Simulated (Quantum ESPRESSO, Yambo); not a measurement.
# GeS (puckered monolayer (GeS type)): Bethe-Salpeter spectra with Yambo, part 4 of 4

How far does the k mesh set the exciton binding of GeS (puckered monolayer (GeS type))?

Quantum ESPRESSO 7.5 and Yambo 5.3.0; PBE and many-body steps on it, plane waves. Known limits of the many-body steps: not at the basis limit; no spin-orbit coupling; bindings not settled in the k mesh.

So far. Step 17 (k mesh (8×10×1)): The lowest state lies at 2.267 eV, 0.913 eV under the direct gap. Step 18 (Empty states on the mesh, 12×14×1 mesh, 44 bands): On this mesh the gap is 1.809 eV.

### 20. k mesh (12×14×1)

This step: Bethe-Salpeter equation on PBE with a scissors shift, plane waves, norm-conserving pseudopotentials.

The input, bse11.in:

```
optics
bss
bse
em1s
dipoles
rim_cut
rim_w
RandQpts= 3000000
RandGvec= 100 RL
CUTGeo= "slab z"
RandGvecW= 9 RL
Chimod= "HARTREE"
BSKmod= "SEX"
BSEmod= "resonant"
BSSmod= "d"
BSENGexx= 30 Ry
BSENGBlk= 4 Ry
% BSEQptR
 1 | 1 |
%
% BSEBands
 25 | 34 |
%
% BEnRange
 0 | 6 | eV
%
% BDmRange
 0.1 | 0.1 | eV
%
BEnSteps= 121
% BLongDir
 1 | 0 | 0 |
%
% BndsRnXs
 1 | 44 |
%
NGsBlkXs= 4 Ry
% LongDrXs
 1 | 1 | 0 |
%
% KfnQP_E
 1.264 | 1.0 | 1.0 |
%
WRbsWF
```

The run is started by

```
> OMP_NUM_THREADS=2 mpirun -n 4 yambo -F bse11.in -J bse11 -C bse11 > bse11.log
```

Log:

```text
 Yambo, version 5.3.0

 [02] CORE Variables Setup
 =========================

  [... cell, symmetries and grids as in the set-up ...]

  [02.05] Energies & Occupations
  ==============================

  [X] === General ===
  [X] Electronic Temperature                        :  0.000000  0.000000 [eV K]
  [X] Bosonic    Temperature                        :  0.000000  0.000000 [eV K]
  [X] Finite Temperature mode                       : no
  [X] El. density                                   :  0.24486E+24 [cm-3]
[...]
< -Wc [G = 5,G`=0] >-0.256155E-5  0.00000 * < -Wc [G = 6,G`=0] > 0.216113E-4  0.00000
     < -Wc [G = 7,G`=0] > 0.216113E-4  0.00000 * < -Wc [G = 8,G`=0] >-0.91567E-10  0.0000
     < -Wc [G = 9,G`=0] >-0.13043E-09  0.0000

    [09.01.05.04] Screened interaction header I/O
    =============================================

    [09.01.05.05] Main kernel loop
    ==============================

    [09.01.05.06] Wave-Function Phases
    ==================================

    [BSE] WF phases found       :  86.87500 [o/o]

   [09.01.06] BSE solver(s) @q1
   ============================

   [09.01.07] Diago Solver @q1
   ===========================

 [12] Game Over & Game summary
```

This step gave:

| Item | Value |
| --- | --- |
| transitions in the window | 4032 |
| direct gap of the transition levels | 3.180 eV |
| lowest state | 2.298 eV |
| first strong exciton (over a fiftieth of the strongest listed) | 2.298 eV |
| binding of the lowest state below the direct gap | 0.8820 eV |

The lowest state lies at 2.298 eV, 0.882 eV under the direct gap.

The Im polarisability of the sheet has structure finer than the step of the table below, so its rows give means over 0.2 eV, whole bins alone (the curve runs from 0 to 6 eV). Peaks (eV: height): BSE 2.30: 11.3, 2.70: 16.1, 3.25: 19.1, 4.30: 14.8, 4.70: 14.0; no electron-hole interaction 4.40: 13.0, 4.80: 13.3, 5.55: 15.0.

Sheet polarisability (bohr); field along x; broadening 0.1 eV; transition window only. Limits: finite bands, cutoff and mesh; no spin-orbit coupling; exciton not shown settled in the k mesh. Table of Im polarisability of the sheet by photon energy; means over each step:

```csv
photon energy (eV),BSE,no electron-hole interaction
0.2,0.118,0.0611
0.4,0.136,0.0671
0.6,0.159,0.0740
0.8,0.189,0.0821
1.0,0.229,0.0918
1.2,0.287,0.103
1.4,0.375,0.118
1.6,0.525,0.136
1.8,0.830,0.158
2.0,1.73,0.188
2.2,6.57,0.229
2.4,7.72,0.289
2.6,10.4,0.385
2.8,10.5,0.564
3.0,8.63,1.04
3.2,16.1,2.79
3.4,12.2,6.20
3.6,11.1,5.86
3.8,11.4,7.96
4.0,11.1,9.78
4.2,11.8,11.3
4.4,11.7,12.1
4.6,11.3,10.3
4.8,10.3,12.9
5.0,6.34,12.9
5.2,5.06,12.0
5.4,4.63,13.3
5.6,4.53,14.1
5.8,3.97,10.9
```

The window of bands is narrower than in the first exciton run, so this row is not like for like with it.

### 21. The runs together

```csv
run,mesh,transitions,broadening (eV),direct gap (eV),lowest state (eV),binding (eV),tallest peak (eV),height
excitons,6×6×1,1728,0.1,3.180,2.177,1.003,3.90,20.1
triplet (no exchange term),6×6×1,1296,0.1,3.180,2.051,1.129,-,-
beyond Tamm-Dancoff,6×6×1,1296,0.1,3.180,2.165,1.015,3.85,17.5
finite momentum (q 2),6×6×1,576,0.1,-,2.287,-,3.90,0.523
finite momentum (q 3),6×6×1,576,0.1,-,2.168,-,-,-
RPA with local fields (no direct term),6×6×1,1728,0.1,3.180,-,-,5.25,16.3
k mesh (8×8×1),8×8×1,2304,0.1,3.180,2.252,0.928,3.20,22.0
k mesh (8×10×1),8×10×1,1920,0.1,3.180,2.267,0.913,3.25,23.6
k mesh (12×14×1),12×14×1,4032,0.1,3.180,2.298,0.882,3.25,19.1
```

### 22. Summary of results

* excitons: lowest state 2.177 eV (not settled in the k mesh)
* triplet (no exchange term): lowest state 2.051 eV (not settled in the k mesh)
* beyond Tamm-Dancoff: lowest state 2.165 eV (not settled in the k mesh)
* finite momentum (q 2): lowest state 2.287 eV (not settled in the k mesh)
* finite momentum (q 3): lowest state 2.168 eV (not settled in the k mesh)
* RPA with local fields (no direct term): tallest peak 5.2 eV
* k mesh (8×8×1): lowest state 2.252 eV (not settled in the k mesh)
* k mesh (8×10×1): lowest state 2.267 eV (not settled in the k mesh)
* k mesh (12×14×1): lowest state 2.298 eV (not settled in the k mesh)

On the 6×6×1 mesh the lowest exciton lies at 2.177 eV, 1.003 eV below the direct gap. The binding falls with the mesh: 0.91 eV on 8×10×1 and 0.88 eV on 12×14×1. A line in one over the number of k points through the two densest ends at 0.86 eV, a rough limit. Triplet (no exchange term), against «excitons (6×6×1)»: the lowest state moves by −0.126 eV (keys changed: BSEBands, BSENGexx, BEnRange, BEnSteps and the band window). Triplets are dark. Beyond Tamm-Dancoff, against «excitons (6×6×1)»: the lowest state moves by −0.012 eV (keys changed: BSEBands, BSEmod, BEnRange, BEnSteps and the band window). Finite momentum (q 2), against «excitons (6×6×1)»: the lowest state moves by +0.111 eV (keys changed: BSEBands, BSEQptR, BEnRange, BEnSteps and the band window). Finite momentum (q 3), against «excitons (6×6×1)»: the lowest state moves by −0.009 eV (keys changed: BSEBands, BSEQptR, BEnRange, BEnSteps and the band window). RPA with local fields (no direct term), against «excitons (6×6×1)»: the tallest peak goes from 3.90 eV to 5.25 eV (keys changed: BSKmod, BSSmod and BSHayTrs). k mesh (8×8×1), against «excitons (6×6×1)»: the lowest state moves by +0.075 eV (keys changed: BndsRnXs, NGsBlkXs, BSEBands, BSENGBlk, BEnRange, BEnSteps, the mesh and the band window). k mesh (8×10×1), against «k mesh (8×8×1)»: the lowest state moves by +0.015 eV (keys changed: BSEBands, BEnRange, BEnSteps, the mesh and the band window). k mesh (12×14×1), against «k mesh (8×10×1)»: the lowest state moves by +0.031 eV. A rigid shift treats all transitions alike. In the G0W0 table the openings from the upper filled bands to the empty bands at the same k run from +1.26 to +1.51 eV (median +1.45), where the shift is +1.26 eV, so peaks stand off by such differences. Lines within a few meV of each other can be one level split by numerical noise, or distinct levels. Screening is static and electronic alone, and only transitions inside the band window count. The many-body steps are scalar-relativistic: spin-orbit coupling is not in them.

[Paths, hosts, dates, memory and timing lines, banners, echoed tables and standing remarks are left out of the program output.]

[Logs are printed without paths, hosts, clocks, repeated set-up lines and the standing remarks that a program may print on its own settings, such as how far it seeks lower states.]

[Runs of the session that timed out or met a known fault of the program may be left out.]

[Hosts, paths, dates, database ids (printed as entryN), source tags and the programs' standing remarks are cut or masked in the printed files.]
